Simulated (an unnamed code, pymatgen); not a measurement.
# From a powder pattern to the unit cell

Radiation: neutrons of λ = 2.0775 Å. One phase. It contains La, Ge, Ti and Al.

Simulated with pymatgen: kinematic powder neutron diffraction, constant wavelength, bound coherent scattering lengths of natural elements, Lorentz factor 1/(sin² θ cos θ), nuclear scattering alone; isotropic B of 0.78 Å² (La), 1.01 Å² (Ge), 0.82 Å² (Ti) and 1.14 Å² (Al). Listed are lines of intensity 1 or more between 10° and 60°.

```
2θ (°)      I
15.010    9.6
27.231   12.5
29.680   29.2
30.287   38.0
34.822   43.2
36.816   23.2
39.192    2.1
42.191  100.0
46.139    1.4
46.808   17.2
48.389   15.3
50.317    4.9
53.786   11.7
56.174    1.5
59.381    9.8
```

Q: What are the crystal system, the lattice parameters and the possible space groups?

A cell with orthorhombic axes accounts for every line: 1/d² = h²/a² + k²/b² + l²/c². Least squares over the listed lines gives 1/a² = 0.056843, 1/b² = 0.047405 and 1/c² = 0.003953 Å⁻².

| 2θ (°) | 1/d² obs | hkl | 1/d² calc |
| --- | --- | --- | --- |
| 15.010 | 0.01581 | 002 | 0.01581 |
| 27.231 | 0.05136 | 011 | 0.05136 |
| 29.680 | 0.06079 | 101 | 0.06080 |
| 30.287 | 0.06325 | 004 | 0.06325 |
| 34.822 | 0.08298 | 013 | 0.08298 |
| 36.816 | 0.09242 | 103 | 0.09242 |
| 39.192 | 0.10425 | 110 | 0.10425 |
| 42.191 | 0.12006 | 112 | 0.12006 |
| 46.139 | 0.14230 | 006 | 0.14230 |
| 46.808 | 0.14623 | 015 | 0.14623 |
| 48.389 | 0.15567 | 105 | 0.15567 |
| 50.317 | 0.16750 | 114 | 0.16749 |
| 53.786 | 0.18962 | 020 | 0.18962 |
| 56.174 | 0.20543 | 022 | 0.20543 |
| 59.381 | 0.22737 | 200 | 0.22737 |

Cell: a = 4.1943 Å, b = 4.5929 Å, c = 15.9054 Å; volume 306.4 Å³. The axes may be named in another order, which changes the symbols below.

All indices obey h+k+l=2n, so the lattice is body-centred (I). The space group sets no further condition on zones or rows. Absences alone leave I222, I2_12_12_1, I2mm, Im2m, Imm2 and Immm; intensities must choose among them.

The lines alone don't give the cell's content. In the model, 2 formula units of La2Ti2AlGe fill the cell, 25.5 Å³ a site, density 5.13 g/cm³.

The pattern was computed from this structure, La2Ti2AlGe, Imm2 (no. 44):

```csv
site,atom,x,y,z
2b,La,0,1/2,0.1209
2a,La,0,0,0.3798
2a,Ge,1/2,1/2,0.4524
2b,Ti,1/2,0,0.0437
2a,Ti,1/2,1/2,0.2906
2b,Al,1/2,0,0.2100
```

A made-up structure: cell and coordinates come from a r2SCAN relaxation of a made-up starting structure.

Measured cost of the runs behind these results (La2Ti2AlGe), all on 4 threads of Arm Neoverse V2, shared host:

| program | run | level | atoms | k-mesh | cutoff | wall time |
| --- | --- | --- | --- | --- | --- | --- |
| pymatgen | neutron powder pattern | – | – | – | – | 0.93 s |
| unnamed code | cell relaxation | r2SCAN | 6 | 9×9×9 | 500 eV | 3.8 min |

[Logs are printed without paths, hosts, clocks, repeated set-up lines and the standing remarks that a program may print on its own settings, such as how far it seeks lower states.]

[A formula made up here can match a known compound.]
